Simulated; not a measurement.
## HfB2 (P6/mmm): modes against uniaxial strain along c

Wanted: the shifts of the zone-centre modes of HfB2 (P6/mmm) with strain.

Calculated with an electronic-structure code; DFT PBEsol, scalar-relativistic, plane waves, PAW; PAW set soft_1.

### Step 1. The structure

The structure is hexagonal, space group P6/mmm (No. 191). Conventional cell: a = 3.140 Å, b = 3.140 Å, c = 3.480 Å, α = 90.00°, β = 90.00°, γ = 120.00°. Nearest to B lie 3 B at 1.81 Å and 6 Hf at 2.51 Å. Nearest to Hf lie 12 B at 2.51 Å. Farther neighbours are not listed.

Coordinates:

```cif
data_structure
_symmetry_space_group_name_H-M 'P 1'
_symmetry_Int_Tables_number 1
_cell_length_a 3.1400
_cell_length_b 3.1400
_cell_length_c 3.4800
_cell_angle_alpha 90.000
_cell_angle_beta 90.000
_cell_angle_gamma 120.000
_cell_volume 29.71
loop_
_atom_site_label
_atom_site_type_symbol
_atom_site_fract_x
_atom_site_fract_y
_atom_site_fract_z
_atom_site_occupancy
B1 B 0.33333 0.66667 0.50000 1
B2 B 0.66667 0.33333 0.50000 1
Hf3 Hf 0.00000 0.00000 0.00000 1
```

### Step 2. Bringing the structure to rest

Harmonic phonons are second derivatives at a point where the forces vanish, and they are wanted at zero stress, so atoms and cell are relaxed first.

Input file input.yaml:

```yaml
crystal:
  lattice:
    - [3.14, 0.0, 0.0]
    - [-1.57, 2.7193197679, 0.0]
    - [0.0, 0.0, 3.48]
  atoms:
    - { symbol: B, position: [0.33333333, 0.66666667, 0.5] }
    - { symbol: B, position: [0.66666667, 0.33333333, 0.5] }
    - { symbol: Hf, position: [0.0, 0.0, 0.0] }
kpoints:
  mp_grid: { grid: [15, 15, 12] }
hamiltonian:
  xc: pbesol
  pseudopotentials: { kind: paw, paw: { folder: soft_1 }, xc_functional: pbe }
scf:
  occupations: { method: gaussian, width: 0.1 }
output:
  forces: true
  stress: true
  eigenvalues: true
  write_density: true
  write_potential: true
  elf: true
  volumetric_format: npy
relax:
  adjacent_minimum: "off"
  f_tol: 0.005
  max_steps: 80
  cell: { stress_tol: 0.05 }
```

The run is started by

```console
dft run input.yaml --threads 4 --pin off --max-ram 10240MiB --backend cpu --events-out ev --progress --plain --runs-dir out
```

Numbers of over 12 decimals in the logs are rounded to 6 here.

Output:

```text
Engine: dft, aarch64-unknown-linux-gnu
Pseudopotentials: kind: paw
Pseudopotential: B, paw, valence charge 3, recommended cutoff 420 eV (normal), soft_1/B.paw
Pseudopotential: Hf, paw, valence charge 26, recommended cutoff 420 eV (normal), soft_1/Hf.paw
Functional definition: PBEsol
  exchange = pbesol_x
  correlation = pbesol_c
Crystal: 3 atoms, lattice volume = 29.715 Å³
Basis set: ecut = 420 eV, 563 PW (Γ), exchange–correlation on 48×48×48 points (8 copies of the dense FFT grid, shifted against one another)
Bands: 20, of which v1, the nominal top of the filled ones, is band 16 counted from 1 (15 counted from 0)
Symmetry: 24 space group operations
Space group: P6/mmm (ITA 191), of the structure as read, at distance tolerance 3.1e-5 Å
k-points: 189 of 2700
Non-local potential: B, projectors of the file, l = 0: 2, l = 1: 2, l = 2: 1
Non-local potential: Hf, projectors of the file, l = 0: 3, l = 1: 2, l = 2: 2, l = 3: 3
PAW form: soft (Blöchl's): semilocal exchange-correlation on the pseudo side does not see the compensation charge
PAW frozen core: B, regenerated for the run's functional, and the local potential with it (the file was generated under x = pbe(κ = 0.804, μ = 0.219515), c = pbe(β = 0.066725))
PAW frozen core: Hf, regenerated for the run's functional, and the local potential with it (the file was generated under x = pbe(κ = 0.804, μ = 0.219515), c = pbe(β = 0.066725))
PAW one-centre angular grid: B, 110 points (default); XC on 64 Gauss nodes
PAW one-centre angular grid: Hf, 590 points (default); XC on 64 Gauss nodes
Initial density: superposition of atomic densities (chi_scale 0.1, normalization cell, long waves kept (reshape's long-wave potential 0.00 eV rms))
Initial wavefunctions: pseudopotential atomic-orbital guess
Functional: x = pbesol(κ = 0.804, μ = 0.123457), c = pbesol(β = 0.046)
SCF iter   1: F=—  HF=-15907.955221 eV  |F-HF|=—  |Δ(HF+E_count)|=         —  Δρ=6.35e-2  dr2=1.87e0  ethr=3.10e-3  ⟨swp⟩=4.5  Hψ=15063  notcnv=0
preconditioner: auto → none  [metal: Δε(μ)=0.055 eV  Ē_g=16.626 eV  σ=0.100 eV  W_gap=0.30  n_scr=8 (ndim 8)  ℏωp=37.3 eV  f_vac=0.000  D(μ)=0.27/eV (n_scr^D=0)  sad-step TF]
SCF iter   2: F=—  HF=-15907.559437 eV  |F-HF|=—  |Δ(HF+E_count)|=   3.96e-1  Δρ=3.38e-2  dr2=5.46e-1  ethr=3.10e-3  ⟨swp⟩=3.0  Hψ=8033  notcnv=0  defer=2
SCF iter   3: F=—  HF=-15907.433001 eV  |F-HF|=—  |Δ(HF+E_count)|=   1.26e-1  Δρ=1.10e-2  dr2=2.45e-2  ethr=1.71e-3  ⟨swp⟩=2.3  Hψ=7895  notcnv=0  defer=2
SCF iter   4: F=—  HF=-15907.373318 eV  |F-HF|=—  |Δ(HF+E_count)|=   5.97e-2  Δρ=2.94e-3  dr2=1.25e-3  ethr=7.65e-5  ⟨swp⟩=2.3  Hψ=8290  notcnv=0  defer=2
SCF iter   5: F=—  HF=-15907.376408 eV  |F-HF|=—  |Δ(HF+E_count)|=   3.09e-3  Δρ=8.52e-4  dr2=2.72e-4  ethr=3.90e-6  ⟨swp⟩=2.0  Hψ=6910  notcnv=0  defer=2
SCF iter   6: F=—  HF=-15907.376208 eV  |F-HF|=—  |Δ(HF+E_count)|=   2.00e-4  Δρ=1.38e-4  dr2=1.09e-5  ethr=8.51e-7  ⟨swp⟩=2.0  Hψ=6812  notcnv=0  defer=2
SCF iter   7: F=—  HF=-15907.376205 eV  |F-HF|=—  |Δ(HF+E_count)|=   3.65e-6  Δρ=2.90e-5  dr2=2.42e-7  ethr=3.41e-8  ⟨swp⟩=2.2  Hψ=5554  notcnv=0  defer=2
SCF iter   8: F=-15907.376204 eV  HF=-15907.376204 eV  |F-HF|=5.97e-10  |Δ(HF+E_count)|=   7.47e-8  Δρ=3.06e-6  dr2=1.04e-9  ethr=3.13e-10  ⟨swp⟩=9.4  Hψ=28098  notcnv=0
SCF 1 converged in 8 iterations: F = -15907.376204 eV  dr2 = 1.04e-9
  greatest PAW one-centre occupation: 0.998 electrons in one spin orbital (limit 2), on the Hf atom at site 2 (counted from 0), in its partial waves of l = 0
relax step   1: F+E_penalty+E_count = -15907.37620447 eV  Δ(F+E_penalty+E_count) = +0.000e0 eV  max|allowed force component| = 1.480e-16 eV/Å  Δτ_max = 0.0000 Å  P = -4.363 GPa  Ω = 29.715 Å³  (8 SCF iters, dr2 threshold 1.00e-7 eV, accepted)
Crystal: 3 atoms, lattice volume = 28.977 Å³
Initial density: handed on by an earlier stage of this run
Initial wavefunctions: those handed on with the density
iter 1 solved again at ethr=9.64e-6 eV; its pass at ethr=3.10e-3 eV (dr2=3.09e-3 eV) is discarded
SCF iter   1: F=—  HF=-15907.382511 eV  |F-HF|=—  |Δ(HF+E_count)|=         —  Δρ=2.59e-3  dr2=3.06e-3  ethr=9.64e-6  ⟨swp⟩=1.2  Hψ=22363  notcnv=0
preconditioner: auto → none  [metal: Δε(μ)=0.067 eV  Ē_g=17.467 eV  σ=0.100 eV  W_gap=0.36  n_scr=8 (ndim 8)  ℏωp=37.8 eV  f_vac=0.000  D(μ)=0.24/eV (n_scr^D=0)]
SCF iter   2: F=—  HF=-15907.381758 eV  |F-HF|=—  |Δ(HF+E_count)|=   7.53e-4  Δρ=1.05e-3  dr2=5.11e-4  ethr=9.57e-6  ⟨swp⟩=2.0  Hψ=6526  notcnv=0
SCF iter   3: F=—  HF=-15907.381571 eV  |F-HF|=—  |Δ(HF+E_count)|=   1.88e-4  Δρ=4.31e-4  dr2=2.04e-5  ethr=1.60e-6  ⟨swp⟩=2.0  Hψ=6380  notcnv=0
SCF iter   4: F=—  HF=-15907.381570 eV  |F-HF|=—  |Δ(HF+E_count)|=   5.66e-7  Δρ=1.38e-4  dr2=2.66e-6  ethr=6.36e-8  ⟨swp⟩=2.1  Hψ=6578  notcnv=0
SCF iter   5: F=-15907.381571 eV  HF=-15907.381571 eV  |F-HF|=3.95e-8  |Δ(HF+E_count)|=   5.38e-7  Δρ=2.35e-5  dr2=5.03e-8  ethr=9.37e-10  ⟨swp⟩=8.1  Hψ=29863  notcnv=0
SCF 2 converged in 5 iterations: F = -15907.381571 eV  dr2 = 5.03e-8
relax step   2: F+E_penalty+E_count = -15907.38157083 eV  Δ(F+E_penalty+E_count) = -5.366e-3 eV  max|allowed force component| = 1.110e-16 eV/Å  Δτ_max = 0.0000 Å  P = +1.845 GPa  Ω = 28.977 Å³  energy of the carried Pulay correction = +5.603e-4 eV  (5 SCF iters, dr2 threshold 3.00e-7 eV, accepted)
Crystal: 3 atoms, lattice volume = 29.176 Å³
iter 1 solved again at ethr=7.22e-7 eV; its pass at ethr=3.10e-3 eV (dr2=2.31e-4 eV) is discarded
SCF iter   1: F=—  HF=-15907.384230 eV  |F-HF|=—  |Δ(HF+E_count)|=         —  Δρ=1.02e-3  dr2=2.75e-4  ethr=7.22e-7  ⟨swp⟩=2.1  Hψ=21490  notcnv=0
preconditioner: auto → none  [metal: Δε(μ)=0.020 eV  Ē_g=17.489 eV  σ=0.100 eV  W_gap=0.11  n_scr=8 (ndim 8)  ℏωp=37.7 eV  f_vac=0.000  D(μ)=0.22/eV (n_scr^D=0)]
SCF iter   2: F=—  HF=-15907.384135 eV  |F-HF|=—  |Δ(HF+E_count)|=   9.50e-5  Δρ=4.26e-4  dr2=3.39e-5  ethr=7.22e-7  ⟨swp⟩=2.0  Hψ=6569  notcnv=0
SCF iter   3: F=—  HF=-15907.384128 eV  |F-HF|=—  |Δ(HF+E_count)|=   7.40e-6  Δρ=2.02e-4  dr2=6.90e-6  ethr=1.06e-7  ⟨swp⟩=2.0  Hψ=6050  notcnv=0
SCF iter   4: F=—  HF=-15907.384126 eV  |F-HF|=—  |Δ(HF+E_count)|=   1.94e-6  Δρ=6.62e-5  dr2=3.59e-7  ethr=2.16e-8  ⟨swp⟩=2.0  Hψ=6795  notcnv=0
SCF iter   5: F=-15907.384126 eV  HF=-15907.384126 eV  |F-HF|=4.40e-8  |Δ(HF+E_count)|=   4.30e-8  Δρ=1.19e-5  dr2=1.54e-8  ethr=9.37e-10  ⟨swp⟩=8.9  Hψ=26714  notcnv=0
SCF 3 converged in 5 iterations: F = -15907.384126 eV  dr2 = 1.54e-8
relax step   3: F+E_penalty+E_count = -15907.38412600 eV  Δ(F+E_penalty+E_count) = -2.555e-3 eV  max|allowed force component| = 2.837e-16 eV/Å  Δτ_max = 0.0000 Å  P = +0.229 GPa  Ω = 29.176 Å³  energy of the carried Pulay correction = +4.218e-4 eV  (5 SCF iters, dr2 threshold 3.00e-7 eV, accepted)
[...]
relax step   4: F+E_penalty+E_count = -15907.38423615 eV  Δ(F+E_penalty+E_count) = -1.101e-4 eV  max|allowed force component| = 2.529e-16 eV/Å  Δτ_max = 0.0000 Å  P = -0.020 GPa  Ω = 29.199 Å³  energy of the carried Pulay correction = +3.991e-4 eV  (4 SCF iters, dr2 threshold 3.00e-7 eV, accepted)
Initial wavefunctions: pseudopotential atomic-orbital guess (no wavefunctions were taken with the density)
iter 1 solved again at ethr=3.04e-9 eV; its pass at ethr=3.10e-3 eV (dr2=9.74e-7 eV) is discarded
SCF iter   1: F=—  HF=-15907.383872 eV  |F-HF|=—  |Δ(HF+E_count)|=         —  Δρ=4.02e-5  dr2=1.57e-7  ethr=3.04e-9  ⟨swp⟩=3.9  Hψ=28172  notcnv=0
preconditioner: auto → none  [metal: Δε(μ)=0.027 eV  Ē_g=17.478 eV  σ=0.100 eV  W_gap=0.15  n_scr=8 (ndim 8)  ℏωp=37.6 eV  f_vac=0.000  D(μ)=0.23/eV (n_scr^D=0)]
SCF iter   2: F=—  HF=-15907.383866 eV  |F-HF|=—  |Δ(HF+E_count)|=   5.61e-6  Δρ=2.54e-5  dr2=9.66e-8  ethr=4.91e-10  ⟨swp⟩=2.0  Hψ=6815  notcnv=0
SCF iter   3: F=—  HF=-15907.383866 eV  |F-HF|=—  |Δ(HF+E_count)|=   1.19e-8  Δρ=1.09e-5  dr2=1.13e-8  ethr=3.02e-10  ⟨swp⟩=2.0  Hψ=6785  notcnv=0
SCF iter   4: F=—  HF=-15907.383866 eV  |F-HF|=—  |Δ(HF+E_count)|=   1.00e-9  Δρ=2.87e-6  dr2=3.81e-10  ethr=3.52e-11  ⟨swp⟩=2.0  Hψ=6046  notcnv=0
SCF iter   5: F=—  HF=-15907.383866 eV  |F-HF|=—  |Δ(HF+E_count)|=  3.82e-10  Δρ=7.96e-7  dr2=3.14e-11  ethr=1.19e-12  ⟨swp⟩=2.0  Hψ=6739  notcnv=0
SCF iter   6: F=-15907.383866 eV  HF=-15907.383866 eV  |F-HF|=0.00e0  |Δ(HF+E_count)|=  3.64e-11  Δρ=4.66e-8  dr2=2.20e-13  ethr=1.00e-12  ⟨swp⟩=5.3  Hψ=16796  notcnv=0
SCF 5 converged in 6 iterations: F = -15907.383866 eV  dr2 = 2.20e-13
relax step   5: F+E_penalty+E_count = -15907.38386589 eV  Δ(F+E_penalty+E_count) = +3.703e-4 eV  max|allowed force component| = 2.714e-16 eV/Å  Δτ_max = 0.0000 Å  P = -0.038 GPa  Ω = 29.199 Å³  stress off target by 4.04e-2 GPa  SCF on the basis re-selected at this cell (its energy is not comparable with the rows above)  (6 SCF iters)
basis re-selected at this cell: Δ(F+E_penalty+E_count) = +3.703e-4 eV, ΔP = -0.017 GPa vs the last step (what re-selecting the basis moved, of the pressure what is left beyond the Pulay correction that the steps carried, after the strain that the cell walked since its last selection, with what the two solves' SCF thresholds leave and, on support functions, any second-order correction that the steps lacked; it is no m [...]
SCF converged after 6 iterations
Free energy (F): -15907.383866 eV
Harris-Foulkes:  -15907.383866 eV  (|F-HF|=0.00e0)
Internal energy: -15907.382727 eV  (E = F + TS)
E sigma→0 (E₀):  -15907.383296 eV
Entropy (-TS):   -0.001139 eV (-0.380 meV/atom)
Fermi energy:    19.425952 eV
--- Per-component energies (eV) ---
  E_band       = 95.094377
  E_kinetic    = 512.771602
  E_local      = -6475.195582  (includes V_loc(G=0)·N_el)
  E_nonlocal   = 82.034547
  E_hartree    = 3190.384659
  E_xc         = -332.856942
  E_vxc        = -335.780276  (∫ρ·V_xc dr)
  E_paw        = -7727.532102  (= ΣΔE_a)
  E_vpaw       = -69.505337  (= ΣTr[D̂ρ^β])
  E_aug_tail   = 0.000119  (compensation charges beyond the density's cutoff)
  E_ewald      = -5158.269506
  E_core_change = 1.280478  (= ΣΔE_core)
  E_smearing   = -0.001139  (= −TS)
  E_closure    = 0.000000  (closes the sum)
  Σ components = -15907.383866   (vs F -15907.383866, Δ=0.00e0)
--- Forces (eV/Å), atoms counted from 1 ---
  atom   1  B     -0.00000000    -0.00000000    -0.00000000
  atom   2  B     -0.00000000     0.00000000     0.00000000
  atom   3  Hf     0.00000000    -0.00000000     0.00000000
  max |Σ_I F_I| component: 7.40e-17 eV/Å
--- Stress (GPa, compression-positive) ---
       -0.040356       0.000000      -0.000000
        0.000000      -0.040356      -0.000000
       -0.000000      -0.000000      -0.032215
  P = ⅓ Tr σ = -0.0376 GPa (-0.376 kbar)
--- Band table (eV; the first three rows and the last of 189) ---
  k-point 0: bands = [... 12 lower, 16.3301, 16.4202, 16.4202, 16.7486, 23.4460, 23.4460, 24.1726, 24.1726]
  k-point 1: bands = [... 12 lower, 15.4557, 16.4941, 16.4941, 17.5833, 22.5924, 22.5924, 23.9232, 23.9232]
  k-point 2: bands = [... 12 lower, 14.3668, 16.7126, 16.7126, 18.5793, 21.5681, 21.5681, 23.2695, 23.2695]
  k-point 188: bands = [... 12 lower, 10.2513, 13.9062, 16.2198, 16.2198, 23.9806, 24.8635, 26.5039, 26.5039]
--- Relaxed structure (4 steps of the walk, 4 accepted, 1 SCFs on fresh bases) ---
  F+E_penalty+E_count = -15907.38386589 eV   max|allowed force component| = 2.714e-16 eV/Å   (the final SCF, on the basis selected at the relaxed cell)
  cell:  # Å, volume = 29.1987 Å³
    - [3.127391, 0.0, 0.0]
    - [-1.563696, 2.708400, 0.0]
    - [0.0, 0.0, 3.447218]
  atoms:
    - { symbol: B, position: [0.333333, 0.666667, 0.5] }
    - { symbol: B, position: [0.666667, 0.333333, 0.5] }
    - { symbol: Hf, position: [0, 0, 0.0] }
```

The job ended after 11 s (4 threads of Arm Neoverse V1, shared host; peak memory 0.42 GiB; 39 s of CPU time).

Relaxation path:

```tsv
step	energy less that of the first step (eV)	largest force component (eV/Å)	pressure (GPa)	volume (Å³)
1	0.0000	0.0000	-4.36	29.71
2	-0.0054	0.0000	1.85	28.98
3	-0.0079	0.0000	0.23	29.18
4	-0.0080	0.0000	-0.02	29.20
5*	-0.0077	0.0000	-0.04	29.20
```

Relaxation steps marked * repeat the geometry before them on a plane-wave basis chosen anew for their cell, so energy and pressure can jump there.

The run keeps the 24 symmetry operations that it works with, so distortions that break them were not tested.

```tsv
conventional cell, symmetrised	before	after	change
a (Å)	3.140	3.127	-0.4 %
b (Å)	3.140	3.127	-0.4 %
c (Å)	3.480	3.447	-0.9 %
volume (Å³/atom)	9.90	9.73	-1.7 %
```

The relaxed structure:

```xyz
3
Lattice="3.1274 0.0000 0.0000 -1.5637 2.7084 0.0000 0.0000 0.0000 3.4472" Properties=species:S:1:pos:R:3 pbc="T T T"
B     0.0000    1.8056    1.7236
B     1.5637    0.9028    1.7236
Hf    0.0000    0.0000    0.0000
```

Numbers from this step:

| Property | Result |
| --- | --- |
| pressure | -0.03764 GPa |
| volume per atom | 9.733 Å³ |
| gap on the k-mesh | 0 eV |

Valence density in the ab plane at fractional z = 0.500, with atoms of B within 0.2 Å of it. It is the smooth field of the valence electrons, not physical close to the nuclei.

Ten even steps from '_' (0.17 e/Å³) to '@' (0.80 e/Å³):
```
____..::--++##@@@@##++--::..____
__....--++##@@@@@@##++--....____
..::--++##%%@@@@%%##++--::......
::--++##%%##++##%%##++--::::..::
==++##%%##----##%%##++==--------
**##@@@@++--++@@@@##**++++++++++
%%@@@@@@####@@@@@@%%############
@@@@@@%%%%%%@@@@@@@@@@%%%%%%@@@@
%%############%%@@@@@@####@@@@@@
**++++++++++**##@@@@++--++@@@@##
==--------==++##%%##----##%%##++
::::..::::--++##%%##++##%%##++--
........::--++##%%@@@@%%##++--::
______....--++##@@@@@@##++--....
______..::--++##@@@@##++--::..__
______..::==**%%@@%%**==::..____
```
Columns run along a (3.1 Å), rows up along b (3.1 Å). Atoms in or near the plane, at fractional coordinates: B at (0.33, 0.67), B at (0.67, 0.33).

Electrostatic potential energy in the ab plane at fractional z = 0.500, with atoms of B within 0.2 Å of it. With pseudopotentials it is smooth inside the atoms' cores, unlike the true potential.

Ten even steps from '0' (-24 eV) to '9' (19 eV):
```
9999988778899999
9999864346899999
9998520025899999
9985100015899999
9862000026899999
8840000048888888
8730000378865568
8742124787421247
8865568873000037
8888888840000048
9999998620000268
9999998510001589
9999998520025899
9999998643468999
9999998877889999
9999998888899999
```
Columns run along a (3.1 Å; values clipped at the 3rd and 97th percentile), rows up along b (3.1 Å). Atoms in or near the plane, at fractional coordinates: B at (0.33, 0.67), B at (0.67, 0.33).

ELF in the ab plane at fractional z = 0.500, with atoms of B within 0.2 Å of it. It is the smooth field of the valence electrons, not physical close to the nuclei.

Ten even steps from '0' (0.00) to '9' (0.86):
```
2235689999865322
3346777777764332
4566543345665433
6675200025766545
7874000047876666
9973000379987678
9973003799975579
9974247999742479
9975579997300379
9876789973000379
7666678740000478
6545667520002576
4334566543345665
3233467777777643
2223568999986532
2234679999976432
```
Columns run along a (3.1 Å), rows up along b (3.1 Å). Atoms in or near the plane, at fractional coordinates: B at (0.33, 0.67), B at (0.67, 0.33).

In this step the volume went from 9.90 to 9.73 Å³/atom.

(Continued in part 2 of 3.)

[Logs are printed without paths, hosts, clocks, repeated set-up lines and the standing remarks that a program may print on its own settings, such as how far it seeks lower states.]

[Hosts, paths, dates, database ids (printed as entryN), source tags and the programs' standing remarks are cut or masked in the printed files.]
